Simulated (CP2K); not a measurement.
## NEXAFS of methyloxirane from linear-response TDDFT

Aim: the absorption lines of gas-phase methyloxirane (O K edge), atom by atom, and how they depend on functional, basis and the core-level correction.

Method: linear-response TDDFT with core-valence separation, all-electron GAPW, in CP2K 2026.2.

Most raw output is cut from this account.

## Step 1: The structure

Bond lengths: C1–C2 1.487 Å, C2–C3 1.505 Å, C2–O4 1.432 Å, C3–O4 1.436 Å, C1–H5 1.095 Å, C1–H6 1.094 Å, C1–H7 1.094 Å, C2–H8 1.081 Å, C3–H9 1.083 Å, C3–H10 1.083 Å. Angles: C1–C2–C3 121.3°, C1–C2–O4 114.5°, C1–C2–H8 113.7°, C3–C2–O4 58.5°, C3–C2–H8 119.3°, O4–C2–H8 118.2°, C2–C1–H5 112.1°, C2–C1–H6 110.2°, C2–C1–H7 110.1°, H5–C1–H6 108.1°, H5–C1–H7 108.1°, H6–C1–H7 108.2°, C2–C3–O4 58.2°, C2–C3–H9 119.1°.

## Step 2: Geometry

The start structure is a rough guess, built from the bonding pattern.

The input, run.inp:

```
&GLOBAL
  PROJECT mol
  RUN_TYPE GEO_OPT
  PRINT_LEVEL LOW
  PREFERRED_DIAG_LIBRARY SCALAPACK
&END GLOBAL
&MOTION
  &GEO_OPT
    OPTIMIZER BFGS
    MAX_ITER 60
    MAX_FORCE 6.0E-4
    MAX_DR 6.0E-3
    RMS_DR 3.0E-3
  &END GEO_OPT
&END MOTION
&FORCE_EVAL
  &DFT
    BASIS_SET_FILE_NAME BASIS_MOLOPT_UZH
    POTENTIAL_FILE_NAME POTENTIAL_UZH
    CHARGE 0
    &MGRID
      CUTOFF 320
      REL_CUTOFF 40
    &END MGRID
    &SCF
      EPS_SCF 1.0E-6
      MAX_SCF 60
    &END SCF
    &XC
      &XC_FUNCTIONAL PBE
      &END XC_FUNCTIONAL
    &END XC
  &END DFT
  &SUBSYS
    &CELL
      ABC 11 11 11
      PERIODIC XYZ
    &END CELL
    &TOPOLOGY
      &CENTER_COORDINATES
      &END CENTER_COORDINATES
    &END TOPOLOGY
    &COORD
      C    -1.181000   -0.064300    0.371400
      C     0.045800    0.475600   -0.271600
      C     1.330300   -0.307800   -0.286600
      O     1.111900    0.770100    0.637200
      H    -0.947700   -0.741600    1.199600
      H    -1.792900    0.754100    0.762900
      H    -1.777500   -0.615800   -0.361700
      H    -0.155200    1.179100   -1.067700
      H     1.337800   -1.314100    0.112500
      H     2.028400   -0.135200   -1.095900
    &END COORD
    &KIND C
      BASIS_SET TZV2P-MOLOPT-PBE-GTH-q4
      POTENTIAL GTH-PBE-q4
    &END KIND
    &KIND O
      BASIS_SET TZV2P-MOLOPT-PBE-GTH-q6
      POTENTIAL GTH-PBE-q6
    &END KIND
    &KIND H
      BASIS_SET TZV2P-MOLOPT-PBE-GTH-q1
      POTENTIAL GTH-PBE-q1
    &END KIND
  &END SUBSYS
&END FORCE_EVAL
```

Command:

```bash
$ OMP_NUM_THREADS=2 cp2k.psmp -i run.inp -o run.out
```

It took 77 s on 2 threads of Arm Neoverse V1, shared host; peak memory 0.75 GiB.

The optimisation converged. Bond lengths (Å): C1–C2 1.503, C2–C3 1.473, C2–O4 1.455, C3–O4 1.451, C–H 1.094 to 1.100.

## Step 3: O K edge, PBEh(45%), aug-cc-pVDZ

One atom of each bonding pattern is excited: O4 (bonded to 2 C).

The input, run.inp:

```
&GLOBAL
  PROJECT mol
  RUN_TYPE ENERGY
  PRINT_LEVEL LOW
  PREFERRED_DIAG_LIBRARY SCALAPACK
&END GLOBAL
&FORCE_EVAL
  &DFT
    BASIS_SET_FILE_NAME EMSL_BASIS_SETS
    POTENTIAL_FILE_NAME POTENTIAL
    AUTO_BASIS RI_XAS MEDIUM
    CHARGE 0
    &MGRID
      CUTOFF 300
      REL_CUTOFF 50
      NGRIDS 5
    &END MGRID
    &QS
      METHOD GAPW
    &END QS
    &POISSON
      PERIODIC NONE
      PSOLVER WAVELET
    &END POISSON
    &SCF
      SCF_GUESS ATOMIC
      EPS_SCF 1.0E-07
      MAX_SCF 60
    &END SCF
    &XC
      &XC_FUNCTIONAL
        &HYB_GGA_XC_PBEH
          _BETA 0.45
        &END HYB_GGA_XC_PBEH
      &END XC_FUNCTIONAL
      &HF
        FRACTION 0.45
        &MEMORY
          MAX_MEMORY 4800
        &END MEMORY
      &END HF
    &END XC
    &XAS_TDP
      &DONOR_STATES
        DEFINE_EXCITED BY_INDEX
        ATOM_LIST 4
        STATE_TYPES 1s
        N_SEARCH 4
        LOCALIZE
      &END DONOR_STATES
      TAMM_DANCOFF T
      N_EXCITED 30
      GRID O 150 200
      &KERNEL
        RI_REGION 3
        &XC_FUNCTIONAL
          &HYB_GGA_XC_PBEH
            _BETA 0.45
          &END HYB_GGA_XC_PBEH
        &END XC_FUNCTIONAL
        &EXACT_EXCHANGE
          FRACTION 0.45
        &END EXACT_EXCHANGE
      &END KERNEL
    &END XAS_TDP
    &LOCALIZE
    &END LOCALIZE
  &END DFT
  &SUBSYS
    &CELL
      ABC 12 12 12
      PERIODIC NONE
    &END CELL
    &TOPOLOGY
      &CENTER_COORDINATES
      &END CENTER_COORDINATES
    &END TOPOLOGY
    &COORD
      C    -1.200883   -0.067522    0.372709
      C     0.051417    0.455129   -0.274275
      C     1.305536   -0.316831   -0.309470
      O     1.149433    0.785814    0.620898
      H    -0.950400   -0.762325    1.185079
      H    -1.792144    0.757497    0.794519
      H    -1.829835   -0.594568   -0.359625
      H    -0.094153    1.198007   -1.067319
      H     1.331852   -1.310260    0.149152
      H     2.029176   -0.144941   -1.111669
    &END COORD
    &KIND C
      BASIS_SET aug-cc-pVDZ
      POTENTIAL ALL
    &END KIND
    &KIND O
      BASIS_SET aug-cc-pVDZ
      POTENTIAL ALL
    &END KIND
    &KIND H
      BASIS_SET aug-cc-pVDZ
      POTENTIAL ALL
    &END KIND
  &END SUBSYS
&END FORCE_EVAL
```

The job ended after 39 s (2 threads; peak memory 1.4 GiB; 69 s of CPU time).

146 basis functions. The leading line of an atom is its first one with 35 % of the strongest within 2.5 eV of its lowest line over the strength cut. The first lines with a strength over 0.0015, states within 0.01 eV together:

| atom | energy (eV) | states | strength, one atom |
| --- | --- | --- | --- |
| O4 (bonded to 2 C) | 530.68 | 1 | 0.0370 |
|  | 531.16 | 1 | 0.0424 |
|  | 533.10 | 1 | 0.0052 |
|  | 533.99 | 1 | 0.0076 |
|  | 534.13 | 1 | 0.0020 |
|  | 534.38 | 1 | 0.0065 |
|  | 534.96 | 1 | 0.0016 |

On this uncorrected scale the thresholds (GW2X ionisation energy less its shift, from the run below) lie at O4 533.4 eV; lines above them are discretised continuum.

Broadened with Gaussians of full width 0.5 eV, alike atoms added (oscillator strength per eV; rows of zeros left out):

| E (eV) | sum |
| --- | --- |
| 530.25 | 0.009 |
| 530.50 | 0.049 |
| 530.75 | 0.078 |
| 531.00 | 0.082 |
| 531.25 | 0.075 |
| 531.50 | 0.023 |
| 531.75 | 0.003 |
| 532.00 | 0.001 |
| 532.25 | 0.001 |
| 532.50 | 0.001 |
| 532.75 | 0.003 |
| 533.00 | 0.009 |
| 533.25 | 0.009 |
| 533.50 | 0.004 |
| 533.75 | 0.009 |
| 534.00 | 0.020 |
| 534.25 | 0.021 |
| 534.50 | 0.014 |
| 534.75 | 0.007 |
| 535.00 | 0.004 |
| 535.25 | 0.003 |
| 535.50 | 0.003 |
| 535.75 | 0.003 |
| 536.00 | 0.006 |
| 536.25 | 0.014 |
| 536.50 | 0.015 |
| 536.75 | 0.008 |
| 537.00 | 0.004 |
| 537.25 | 0.004 |
| 537.50 | 0.004 |
| 537.75 | 0.004 |
| 538.00 | 0.005 |
| 538.25 | 0.003 |
| 538.50 | 0.001 |
| 538.75 | 0.002 |
| 539.00 | 0.005 |
| 539.25 | 0.005 |
| 539.50 | 0.005 |
| 539.75 | 0.007 |

## Step 4: GW2X correction, O K edge

Changed: GW2X switched on. The orbitals of the earlier run with this functional and basis are copied in, so most of the SCF is skipped.

Changes to run.inp since step 3:

```diff
@@ -25,3 +25,3 @@
     &SCF
-      SCF_GUESS ATOMIC
+      SCF_GUESS RESTART
       EPS_SCF 1.0E-07
@@ -64,2 +64,4 @@
       &END KERNEL
+      &GW2X
+      &END GW2X
     &END XAS_TDP
```

It took 14 s on 2 threads; peak memory 1.3 GiB.

The closing ENERGY line (-191.923 Ha) differs from the SCF total energy (-192.927 Ha); it is printed after the GW2X step and isn't used here.

Against PBEh(45%) in aug-cc-pVDZ, the leading line moves by +4.62 eV, to 535.30 eV.

| atom | GW2X shift (eV) | core ionisation energy (eV) | leading line (eV) | term value (eV) |
| --- | --- | --- | --- | --- |
| O4 | 4.62 | 537.98 | 535.30 | 2.68 |

## Step 5: Another functional, O K edge

Changed: functional from PBEh(45%) to PBEh(60%).

Changes to run.inp since step 3:

```diff
@@ -32,3 +32,3 @@
         &HYB_GGA_XC_PBEH
-          _BETA 0.45
+          _BETA 0.60
         &END HYB_GGA_XC_PBEH
@@ -36,3 +36,3 @@
       &HF
-        FRACTION 0.45
+        FRACTION 0.6
         &MEMORY
@@ -57,3 +57,3 @@
           &HYB_GGA_XC_PBEH
-            _BETA 0.45
+            _BETA 0.60
           &END HYB_GGA_XC_PBEH
@@ -61,3 +61,3 @@
         &EXACT_EXCHANGE
-          FRACTION 0.45
+          FRACTION 0.6
         &END EXACT_EXCHANGE
```

Wall time 37 s (2 threads); peak memory 1.4 GiB.

Against PBEh(45%) in aug-cc-pVDZ, the leading line moves by +5.69 eV, to 536.37 eV; the strength of O4's goes from 0.0370 to 0.0478.

## Step 6: Another basis, O K edge

Changed: basis from aug-cc-pVDZ to pc-2.

Changes to run.inp since step 3:

```diff
@@ -90,3 +90,3 @@
     &KIND C
-      BASIS_SET aug-cc-pVDZ
+      BASIS_SET pc-2
       POTENTIAL ALL
@@ -94,3 +94,3 @@
     &KIND O
-      BASIS_SET aug-cc-pVDZ
+      BASIS_SET pc-2
       POTENTIAL ALL
@@ -98,3 +98,3 @@
     &KIND H
-      BASIS_SET aug-cc-pVDZ
+      BASIS_SET pc-2
       POTENTIAL ALL
```

Run time: 53 s. Hardware: 2 threads; peak memory 1.9 GiB.

Against PBEh(45%) in aug-cc-pVDZ, the leading line moves by -0.51 eV, to 530.17 eV; the strength of O4's goes from 0.0370 to 0.0418. The next line of O4 over the strength cut lies 0.42 eV higher, against 0.48.

| atom | energy (eV) | states | strength, one atom |
| --- | --- | --- | --- |
| O4 (bonded to 2 C) | 530.17 | 1 | 0.0418 |
|  | 530.59 | 1 | 0.0448 |
|  | 533.90 | 1 | 0.0016 |
|  | 534.14 | 1 | 0.0016 |

## Step 7: Full TDDFT, O K edge

Changed: the Tamm–Dancoff approximation dropped. The orbitals of the earlier run with this functional and basis are copied in, so most of the SCF is skipped.

Changes to run.inp since step 3:

```diff
@@ -25,3 +25,3 @@
     &SCF
-      SCF_GUESS ATOMIC
+      SCF_GUESS RESTART
       EPS_SCF 1.0E-07
@@ -50,3 +50,3 @@
       &END DONOR_STATES
-      TAMM_DANCOFF T
+      TAMM_DANCOFF F
       N_EXCITED 30
```

It took 12 s on 2 threads; peak memory 1.3 GiB; 21 s of CPU time.

Against PBEh(45%) in aug-cc-pVDZ, the leading lines stay where they were.

## Step 8: Scalar relativity, O K edge

Changed: relativity from none to ZORA.

Changes to run.inp since step 3:

```diff
@@ -29,2 +29,7 @@
     &END SCF
+    &RELATIVISTIC
+      METHOD ZORA
+      ZORA_TYPE MP
+      TRANSFORMATION ATOM
+    &END RELATIVISTIC
     &XC
```

Run time: 39 s. Hardware: 2 threads; peak memory 1.4 GiB; 69 s of CPU time.

Against PBEh(45%) in aug-cc-pVDZ, the leading line moves by +0.95 eV, to 531.63 eV.

## Step 9: A changed run, O K edge

In this try the input is made faulty on purpose, to show what that does.

Changes to run.inp since step 3:

```diff
@@ -25,3 +25,3 @@
     &SCF
-      SCF_GUESS ATOMIC
+      SCF_GUESS RESTART
       EPS_SCF 1.0E-07
@@ -60,5 +60,2 @@
         &END XC_FUNCTIONAL
-        &EXACT_EXCHANGE
-          FRACTION 0.45
-        &END EXACT_EXCHANGE
       &END KERNEL
```

It took 12 s on 2 threads; peak memory 1.3 GiB.

The input has a fault: exact exchange is left out of the kernel though the ground state has it. Against PBEh(45%) in aug-cc-pVDZ, the leading line moves by +4.64 eV, to 535.32 eV; the strength of O4's goes from 0.0370 to 0.0016, so the two may not be the same state.

Exact exchange in the kernel carries most of the electron–hole attraction. Without it the lines fall back towards bare orbital-energy differences, higher up and mixed.

| atom | energy (eV) | states | strength, one atom |
| --- | --- | --- | --- |
| O4 (bonded to 2 C) | 535.32 | 1 | 0.0016 |
|  | 535.84 | 1 | 0.0015 |
|  | 537.40 | 1 | 0.0018 |
|  | 537.68 | 1 | 0.0031 |

## Step 10: The O K edge level by level

| level | exact exchange (%) | O4 (eV) |
| --- | --- | --- |
| PBEh(45%) | 45 | 530.68 |
| PBEh(60%) | 60 | 536.37 |
| PBEh(45%) + GW2X | 45 | 535.30 |

Leading lines.

## Step 11: Outcome

```
O 1s ionisation energy, PBEh(45%) + GW2X  : O4 537.98 eV
O K edge, leading lines, PBEh(45%) + GW2X : O4 535.30 eV
```

ZORA raises the O K line by 0.95 eV in this basis. At the O K edge the leading line of O4 moves from 530.7 eV (PBEh(45%)) to 536.4 eV (PBEh(60%)); with GW2X it lies at 535.3 eV (PBEh(45%)). Lines are vertical, at one geometry, with no vibrational structure. GW2X ionisation energies and lines can be off by 1 to 2 eV either way, and a good line position may hide errors that cancel. These values hold no scalar relativity, about 0.4 eV for O 1s. Rydberg lines, and the discretised continuum above threshold, depend on the basis and the box.

[Logs are printed without paths, hosts, clocks, repeated set-up lines and the standing remarks that a program may print on its own settings, such as how far it seeks lower states.]

[Hosts, paths, dates, database ids (printed as entryN), source tags and the programs' standing remarks are cut or masked in the printed files.]
